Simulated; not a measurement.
# Photoemission of C(111) with CF3 on 25 % of the top atoms and H on the rest, part 3 of 4

Wanted: the XPS lines and the band structure of C(111) with CF3 on 25 % of the top atoms and H on the rest.

DFT, PBE, plane-wave PAW, scalar-relativistic; PAW set soft_1.

So far, gap on the k-mesh (eV): step 2 (relaxation) 2.92.

## Step 3: Bands by layer (continued)

The planar mean, electrostatic potential oscillates, so the rows of the table below give means over windows of 1 Å about each position, cut where the curve ends. Its maxima inside the range that stand out by 2 % of the span (Å: eV): 7.4: -0.141, 9.4: -0.962, 11.4: -1.09, 13.6: -0.652, 18.6: 5.25. Its minima: 7.1: -0.806, 8.4: -19.0, 10.4: -19.1, 12.4: -19.3, 14.9: -6.63.

From the valence-band maximum. The planar mean, electrostatic potential by z; means over each step:

```tsv
z (Å)	planar mean, electrostatic potential (eV)
0	4.43
1	3.93
2	3.72
3	3.72
4	3.72
5	3.70
6	3.32
7	0.0586
8	-12.4
9	-8.17
10	-11.8
11	-9.28
12	-10.8
13	-9.97
14	-1.68
15	-4.56
16	4.21
17	5.23
18	5.25
19	5.25
20	5.25
21	5.06
```

The intensity has structure finer than the step of the table below, so its rows give means over 1 eV, whole bins alone (the curve runs from -28.5 to 1.39 eV). Peaks (eV: height): F K -10.0: 51.4, -6.7: 87.8, -5.4: 99.8; F K, E along x -10.0: 58.6, -6.7: 81.0, -5.4: 98.0; F K, E along y -10.0: 58.6, -6.7: 81.0, -5.4: 98.0; F K, E along z -9.9: 37.2, -6.7: 101, -5.5: 106; C K -4.1: 99.5.

Shapes are the site's partial DOS without matrix elements, which overweights lines from ligand s bands. The intensity by emission energy less the core level's binding energy, zero at the valence-band maximum; means over each step; 7 of 8 lines; values in % of the unpolarised maximum:

```tsv
emission energy less the core level's binding energy (eV)	F K	F K, E along x	F K, E along y	F K, E along z	C K	C K, E along x	C K, E along y
-28	0.477	0.580	0.580	0.270	0.632	0.689	0.689
-27	0.471	0.516	0.516	0.382	1.38	1.90	1.90
-26	0.621	0.652	0.652	0.558	2.35	3.37	3.37
-25	0.332	0.349	0.349	0.298	1.05	1.41	1.41
-24	0.225	0.237	0.237	0.202	0.627	0.753	0.753
-23	0.211	0.222	0.222	0.191	0.607	0.674	0.674
-22	0.226	0.236	0.236	0.206	0.765	0.809	0.809
-21	0.258	0.267	0.267	0.239	1.31	1.32	1.32
-20	0.310	0.317	0.317	0.296	2.93	3.04	3.04
-19	0.393	0.392	0.392	0.396	5.46	5.65	5.65
-18	0.522	0.512	0.512	0.542	8.09	8.58	8.58
-17	0.749	0.725	0.725	0.798	10.6	11.4	11.4
-16	1.19	1.17	1.17	1.23	13.8	14.7	14.7
-15	2.23	2.36	2.36	1.96	15.3	16.8	16.8
-14	5.35	6.11	6.11	3.83	15.4	16.8	16.8
-13	10.5	12.8	12.8	5.95	16.0	17.4	17.4
-12	10.1	12.4	12.4	5.39	24.8	24.9	24.9
-11	17.3	20.3	20.3	11.3	35.5	33.0	33.0
-10	43.4	48.8	48.8	32.5	35.3	34.5	34.5
-9	19.2	17.9	17.9	21.8	30.5	29.7	29.7
-8	21.1	18.7	18.7	25.7	51.5	47.3	47.3
-7	66.2	59.9	59.9	78.8	57.9	55.2	55.2
-6	72.3	66.8	66.8	83.2	75.8	73.2	73.2
-5	70.5	71.8	71.8	68.0	82.3	80.9	80.9
-4	24.6	20.2	20.2	33.3	90.2	82.7	82.7
-3	6.69	5.56	5.56	8.94	74.3	76.0	76.0
-2	3.49	2.62	2.62	5.23	52.0	51.4	51.4
-1	1.97	1.40	1.40	3.09	27.8	28.8	28.8
0	0.855	0.782	0.782	1.00	6.58	8.72	8.72
```

Sums over each group's atoms; left-over states aren't shared out by site. Site centres, by row:

```tsv
group	element	shell	occupied states	centre of occupied part (eV)	centre up to the window's top (eV)
adsorbate	C	2s	0.6929	-14.83	-4.79
adsorbate	C	2p	2.187	-14.31	-3.995
adsorbate	F	2s	4.676	-23.91	-22.3
adsorbate	F	2p	16.06	-7.379	-6.595
adsorbate	H	1s	2.441	-7.577	-3.947
layer 1	C	2s	3.851	-13.12	-9.633
layer 1	C	2p	12.59	-6.738	-4.876
layer 2	C	2s	3.725	-13.34	-10.04
layer 2	C	2p	12.14	-7.115	-5.259
layer 3	C	2s	3.764	-13.15	-10.02
layer 3	C	2p	12.18	-7.041	-5.242
middle	C	2s	3.759	-13.18	-10.08
middle	C	2p	12.19	-7.054	-5.329
other layers	C	2s	7.641	-13.06	-9.551
other layers	C	2p	24.73	-6.749	-4.873
other layers	H	1s	3.41	-7.147	-2.414
```

Shapes are the site's partial DOS without matrix elements, which overweights lines from ligand s bands. Emission peaks, by row, the first 40 of 49 rows:

```tsv
line	energy (eV)	height (%)
F K	-12.88	11.23
F K	-10.03	51.38
F K	-6.731	88.32
F K	-5.431	100
F K, E along x	-12.83	13.79
F K, E along x	-10.03	58.77
F K, E along x	-6.731	81.39
F K, E along x	-5.381	98.56
F K, E along y	-12.83	13.79
F K, E along y	-10.03	58.77
F K, E along y	-6.731	81.39
F K, E along y	-5.381	98.56
F K, E along z	-13.03	6.315
F K, E along z	-9.931	37.28
F K, E along z	-6.731	102.2
F K, E along z	-5.481	106.4
F K, E along z	-4.481	49.66
C K	-10.23	38.07
C K	-7.231	59.45
C K	-5.881	84.68
C K	-4.731	89.34
C K	-4.081	100
C K	-2.881	79.68
C K	-2.481	70.49
C K	-1.381	46.78
C K, E along x	-10.08	38.06
C K, E along x	-7.081	58.5
C K, E along x	-5.831	85.32
C K, E along x	-4.781	92.03
C K, E along x	-4.031	85.84
C K, E along x	-3.531	81.73
C K, E along x	-2.831	83.47
C K, E along x	-1.431	41.01
C K, E along y	-10.08	38.06
C K, E along y	-7.081	58.5
C K, E along y	-5.831	85.32
C K, E along y	-4.781	92.03
C K, E along y	-4.031	85.84
C K, E along y	-3.531	81.73
C K, E along y	-2.831	83.47
```

The broadened DOS, unweighted empty DOS by E, zero at the valence-band maximum; read off at these points:

E (eV), broadened DOS, unweighted empty DOS (states/eV/cell) and a bar:
```
    -0.96        0.0 
    -0.76        0.0 
    -0.56        0.0 
    -0.26        0.0 
    -0.06        0.0 
     0.04        0.0 
     0.14        0.0 
     0.34        0.0 
     0.64        0.0 
     0.84        0.0 
     1.04        0.0 
     1.24        0.0 
     1.54        0.0 
     1.74        0.0 
     1.94        0.0 
     2.14        0.0 
     2.44        0.0 
     2.64        0.2 
     2.84        0.5 #
     3.04        0.8 ##
     3.34        1.2 ###
     3.54        1.2 ###
     3.74        1.2 ###
     3.94        1.4 ###
     4.24        1.7 ####
     4.44        2.0 #####
     4.64        2.9 #######
     4.84        4.3 ##########
     5.14        6.2 ##############
     5.34        7.6 #################
     5.54        9.1 #####################
     5.74       10.2 #######################
     6.04       10.2 #######################
     6.24       10.1 #######################
     6.44       10.8 #########################
     6.64       11.8 ###########################
     6.94       12.5 #############################
     7.14       12.8 #############################
     7.34       13.1 ##############################
```

The spectra weight each projected shell by its atomic cross section (Dirac–Hartree–Slater) and angular factor, for unpolarised light with the analyser at 45° from the beam. Broadening, on top of any smearing of the DOS itself: a Gaussian of 0.6 eV and a Lorentzian of 0.1 eV plus 0.05 times the binding energy (full widths), Fermi edge at 20 K. Each atom is damped by exp[−depth/(λ cos θ)], θ = 0° from the normal, λ from the universal curve. Curves are cut 10 eV under the photon energy, above any shell that the free atom's threshold puts out of reach, or at the lower edge of the window: 11.2 eV at 21.2 eV, 28.5 eV at 60 eV, 28.5 eV at 1486.7 eV and 28.5 eV at 5414.7 eV. Dipole terms alone, which is rough above 3 keV; no background, satellites or final-state effects.

Share of each shell in the spectrum's area (%), by photon energy:

```tsv
shell	21.2 eV	60 eV	1486.7 eV	5414.7 eV
C 2s	1.7	10.6	39.9	43.0
C 2p	73.4	32.5	5.2	1.6
F 2s	0.0	3.9	38.3	49.0
F 2p	21.3	52.2	16.4	6.3
H 1s	3.7	0.8	0.1	0.1
```

Regions along c: top from 12.4 to 19.0 Å, middle from 9.2 to 12.4 Å, bottom from 3.0 to 9.2 Å. The top region's edge passes close to a layer, so the weights are only a guide.

States with weight above 0.08 nearest the zero at K of the zone, within the window kept, -6.5 to 7.5 eV (levels that the program groups as degenerate share a row):

```tsv
E (eV)	weight, total	weight, top	weight, middle	weight, bottom
-5.71	0.46	0.26	0.09	0.11
-5.55	0.30	0.27	0.02	0.01
-5.07	0.72	0.17	0.06	0.50
-4.93	0.58	0.14	0.39	0.05
-4.91	0.20	0.02	0.10	0.08
-4.87	0.77	0.05	0.42	0.31
-4.82	0.40	0.09	0.27	0.03
-4.54	0.59	0.22	0.16	0.21
-3.96	0.19	0.11	0.06	0.02
5.61	0.27	0.22	0.04	0.01
```

States with weight above 0.08 nearest the zero at Γ of the zone, within the window kept, -6.5 to 7.5 eV (levels that the program groups as degenerate share a row):

```tsv
E (eV)	weight, total	weight, top	weight, middle	weight, bottom
-5.18	0.16	0.10	0.03	0.03
-4.43	0.90	0.32	0.27	0.31
-1.98	1.99	0.26	1.40	0.33
-1.25	0.96	0.24	0.43	0.28
-1.06	1.99	0.54	0.55	0.91
0.00	1.99	0.28	0.99	0.72
2.92	1.00	0.01	0.05	0.86
4.39	0.95	0.37	0.04	0.12
4.77	0.94	0.41	0.04	0.16
5.44	0.23	0.15	0.07	0.01
```

States with weight above 0.08 nearest the zero at M of the zone, within the window kept, -6.5 to 7.5 eV (levels that the program groups as degenerate share a row):

```tsv
E (eV)	weight, total	weight, top	weight, middle	weight, bottom
-5.36	0.67	0.09	0.45	0.12
-5.18	0.28	0.10	0.06	0.12
-4.96	0.33	0.32	0.01	0.01
-4.78	0.66	0.25	0.14	0.28
-4.26	0.33	0.09	0.09	0.15
-4.20	0.67	0.18	0.17	0.31
-3.25	0.33	0.05	0.16	0.12
-3.01	0.66	0.15	0.33	0.18
-2.93	0.33	0.04	0.17	0.12
-2.90	0.67	0.11	0.35	0.20
```

The largest force component on a free atom is 0.006 eV/Å, so the atoms are at rest for these settings too.

## Step 4: Z+1 stand-in on atom 8

System of this step: H7C24NF3. The cell holds 35 atoms: 3 F, 24 C, 7 H and 1 N. Its edges and angles: a = 5.044 Å, b = 5.044 Å, c = 21.668 Å, α = 90.0°, β = 90.0°, γ = 60.0°. It derives from C. Regions: ad, 7 atoms (1 C, 3 F and 3 H); L1, 4 atoms (1 N and 3 C); L2, 4 atoms (4 C); L3, 4 atoms (4 C); mid, 4 atoms (4 C); rest, 12 atoms (8 C and 4 H). Vacuum lies along c.

An atom with a screened core hole acts much like the next element, so total energies with that element on different sites give core-level shifts.

Input file input.yaml:

```yaml
crystal:
  lattice:
    - [5.044499777, 0.0, 0.0]
    - [2.5222498885, 4.3686649563, 0.0]
    - [0.0, 0.0, 21.6679089229]
  atoms:
    - { symbol: F, position: [0.1413926515, 0.1415031722, 0.6931337505] }
    - { symbol: F, position: [0.7171041763, 0.1413926515, 0.6931337505] }
    - { symbol: F, position: [0.1415031722, 0.7171041763, 0.6931337505] }
    - { symbol: C, position: [0.0, 0.0, 0.6667325399] }
    - { symbol: H, position: [0.5027477274, -0.0055137607, 0.6364791847] }
    - { symbol: H, position: [-0.0055137607, 0.5027660333, 0.6364791847] }
    - { symbol: H, position: [0.5027660333, 0.5027477274, 0.6364791847] }
    - { symbol: "N", position: [0.0, 0.0, 0.5911366482] }
    - { symbol: C, position: [0.5005068537, -0.0010199132, 0.5864237127] }
    - { symbol: C, position: [-0.0010199132, 0.5005130595, 0.5864237127] }
    - { symbol: C, position: [0.5005130595, 0.5005068537, 0.5864237127] }
    - { symbol: C, position: [0.8334475016, 0.3331063855, 0.5649975875] }
    - { symbol: C, position: [0.3333333333, 0.3333333333, 0.5641611444] }
    - { symbol: C, position: [0.8334461129, 0.8334475016, 0.5649975875] }
    - { symbol: C, position: [0.3331063855, 0.8334461129, 0.5649975875] }
    - { symbol: C, position: [0.8346495562, 0.33070057, 0.4932682104] }
    - { symbol: C, position: [0.3333333333, 0.3333333333, 0.4928615952] }
    - { symbol: C, position: [0.8346498738, 0.8346495562, 0.4932682104] }
    - { symbol: C, position: [0.33070057, 0.8346498738, 0.4932682104] }
    - { symbol: C, position: [0.166589891, 0.1665909092, 0.4692302331] }
    - { symbol: C, position: [0.6668191998, 0.166589891, 0.4692302331] }
    - { symbol: C, position: [0.1665909092, 0.6668191998, 0.4692302331] }
    - { symbol: C, position: [0.6666666667, 0.6666666667, 0.4699825986] }
    - { symbol: C, position: [0.1666666667, 0.1666666667, 0.398047275] }
    - { symbol: C, position: [0.6666666667, 0.1666666667, 0.398047275] }
    - { symbol: C, position: [0.1666666667, 0.6666666667, 0.398047275] }
    - { symbol: C, position: [0.6666666667, 0.6666666667, 0.398047275] }
    - { symbol: C, position: [0.0, 0.0, 0.374286233] }
    - { symbol: C, position: [0.5, 0.0, 0.374286233] }
    - { symbol: C, position: [0.0, 0.5, 0.374286233] }
    - { symbol: C, position: [0.5, 0.5, 0.374286233] }
    - { symbol: H, position: [0.0, 0.0, 0.323058401] }
    - { symbol: H, position: [0.5, 0.0, 0.323058401] }
    - { symbol: H, position: [0.0, 0.5, 0.323058401] }
    - { symbol: H, position: [0.5, 0.5, 0.323058401] }
kpoints:
  mp_grid: { grid: [6, 6, 1] }
scf:
  occupations: { method: fermi_dirac, width: 0.02 }
  n_extra_bands: 27
hamiltonian:
  xc: pbe
  pseudopotentials: { kind: paw, paw: { folder: soft_1 } }
output:
  forces: true
  write_potential: true
  volumetric_format: []
efield:
  axis: 3
  dipole_correction: true
```

The run is started by

```
$ dft run input.yaml --threads 8 --pin off --max-ram 22528MiB --backend cpu --events-out ev --progress --plain --runs-dir out
```

Numbers of over 12 decimals in the logs are rounded to 6 here.

Output:

```text
[...]
Crystal: 35 atoms, lattice volume = 477.512 Å³
Basis set: ecut = 420 eV, 9415 PW (Γ), exchange–correlation on 72×72×300 points (8 copies of the dense FFT grid, shifted against one another)
Bands: 92, of which v1, the nominal top of the filled ones, is band 65 counted from 1 (64 counted from 0)
Symmetry: 3 space group operations
[...]
k-points: 8 of 36 (time reversal used)
[...]
SCF iter   1: F=—  HF=-8947.046450 eV  |F-HF|=—  |Δ(HF+E_count)|=         —  Δρ=9.22e-2  dr2=4.12e1  ethr=3.10e-3  p=-0.000 e·Å  D=-8.28e-7 V/Å  ΔV_dip=0.00 eV  dr2_dipole=3.52e-1  V_vac-E_F(+/−)=3.93/3.93 eV  ⟨swp⟩=8.2  Hψ=4309  notcnv=0  defer=62
[...]
SCF iter  23: F=-8934.330356 eV  HF=-8934.330356 eV  |F-HF|=9.46e-9  |Δ(HF+E_count)|=   5.81e-8  Δρ=2.55e-6  dr2=6.66e-8  ethr=7.75e-11  p=0.029 e·Å  D=1.09e-2 V/Å  ΔV_dip=-0.24 eV  dr2_dipole=1.59e-8  V_vac-E_F(+/−)=1.58/1.82 eV  ⟨swp⟩=38.0  Hψ=9647  notcnv=0
WARN: efield: at this solve's end the planar-averaged density reaches 1.43e-4 e/Å³ inside the ramp window [0.9119, 0.1042] (bound 1e-5 e/Å³); the window's nearer edge stands 4.74 Å from this solve's nearest atom along the axis. Its work functions, free energy, forces, stress, dipole, levels and responses can be off, and this figure does not tell by how much. The cell may have no vacuum along `efield.axis`. A short vacuum, a low `basis.ecutwfc` or `basis.ecutrho_ratio` and negative occupations (`scf.occupations.method`) can put density there. See the manual's quickstart, § The vacuum guard
SCF 1 converged in 23 iterations: F = -8934.330356 eV  dr2 = 6.66e-8
[...]
SCF converged after 23 iterations
Free energy (F): -8934.330356 eV
[...]
Internal energy: -8934.316662 eV  (E = F + TS)
E sigma→0 (E₀):  -8934.323509 eV
Entropy (-TS):   -0.013694 eV (-0.391 meV/atom)
Fermi energy:    4.958209 eV
Dipole field:    D = 0.010791 V/Å  (p = 0.028477 e·Å, saw-weighted, corrected)
Work function:   Φ+ = 1.5849 eV   Φ− = 1.8169 eV (in doubt: plateau slope 1.7e-2 eV/Å)
[...]
Vacuum region:   at the solve's end the planar-averaged density reaches 1.43e-4 e/Å³ inside the ramp window [0.9119, 0.1042] (bound 1e-5 e/Å³)
[...]
--- Forces (eV/Å), atoms counted from 1 ---
  atom   1  F      0.19521970     0.11259421     0.09086662
  atom   2  F     -0.19511929     0.11276811     0.09086662
  atom   3  F     -0.00010041    -0.22536232     0.09086662
  atom   4  C      0.00000000    -0.00000000     5.03408798
  atom   5  H      0.00004201     0.05114082     0.06517653
  atom   6  H      0.04426824    -0.02560679     0.06517653
  atom   7  H     -0.04431025    -0.02553403     0.06517653
  atom   8  N     -0.00000000     0.00000000    -2.85799662
  atom   9  C      0.00011110     0.49362478     0.45650234
  atom  10  C      0.42743605    -0.24690861     0.45650234
  atom  11  C     -0.42754715    -0.24671617     0.45650234
  atom  12  C      0.00016600     1.61091622    -1.34078134
  atom  13  C     -0.00000000    -0.00000000     0.13250174
  atom  14  C     -1.39517737    -0.80531435    -1.34078134
  atom  15  C      1.39501137    -0.80560187    -1.34078134
  atom  16  C      0.00008361    -0.07566925     0.11505462
  atom  17  C     -0.00000000     0.00000000    -0.13230536
  atom  18  C      0.06548968     0.03790704     0.11505462
  atom  19  C     -0.06557330     0.03776221     0.11505462
  atom  20  C      0.05366096     0.03089079    -0.05004749
  atom  21  C     -0.05358269     0.03102636    -0.05004749
  atom  22  C     -0.00007827    -0.06191715    -0.05004749
  atom  23  C      0.00000000    -0.00000000     0.20949546
  atom  24  C     -0.04016705    -0.02318155    -0.95058355
  atom  25  C      0.04015934    -0.02319491    -0.95058355
  atom  26  C      0.00000771     0.04637646    -0.95058355
  atom  27  C     -0.00000000     0.00000000    -0.97487214
  atom  28  C      0.00000000    -0.00000000     0.68867052
  atom  29  C     -0.00000046    -0.03552118     0.75425953
  atom  30  C     -0.03076201     0.01776099     0.75425953
  atom  31  C      0.03076248     0.01776019     0.75425953
  atom  32  H      0.00000000     0.00000000     0.10602182
  atom  33  H     -0.00000098    -0.00302262     0.12434374
  atom  34  H     -0.00261718     0.00151216     0.12434374
  atom  35  H      0.00261816     0.00151046     0.12434374
  max |Σ_I F_I| component: 2.36e-5 eV/Å
--- Band table (eV; the first three rows and the last of 8) ---
  k-point 0: bands = [... 61 lower, -0.4606, 0.9031, 0.9031, 4.5164, 4.7368, 5.0271, 5.7875, 5.8715, ... 23 higher]
  k-point 1: bands = [... 61 lower, -0.5290, 0.1867, 0.6367, 4.7103, 4.9676, 5.1022, 5.9107, 6.0238, ... 23 higher]
  k-point 2: bands = [... 61 lower, -1.3722, -0.6261, -0.0255, 4.9555, 5.2274, 5.4502, 6.2605, 6.2616, ... 23 higher]
  k-point 7: bands = [... 61 lower, -1.0871, -0.9474, -0.8275, 5.2021, 5.9279, 6.1452, 6.6678, 6.6908, ... 23 higher]
```

It took 8.1 s on 8 threads of INTEL XEON PLATINUM 8581C at 2.10GHz (Emerald Rapids), shared host; peak memory 1.8 GiB; 56 s of CPU time.

This run has no spin polarisation although its electron count is odd.

This step gave:

* free energy: -8934.3304 eV
* energy at zero smearing: -8934.3235 eV
* smearing term TS: 0.01369 eV
* Fermi energy: 4.958 eV

(Continued in part 4 of 4.)

[Logs are printed without paths, hosts, clocks, repeated set-up lines and the standing remarks that a program may print on its own settings, such as how far it seeks lower states.]

[Hosts, paths, dates, database ids (printed as entryN), source tags and the programs' standing remarks are cut or masked in the printed files.]

[Maps of the electrostatic potential energy from the program leave out the sawtooth potential of an applied field or a dipole correction, so their vacuum need not be flat; work functions include it.]
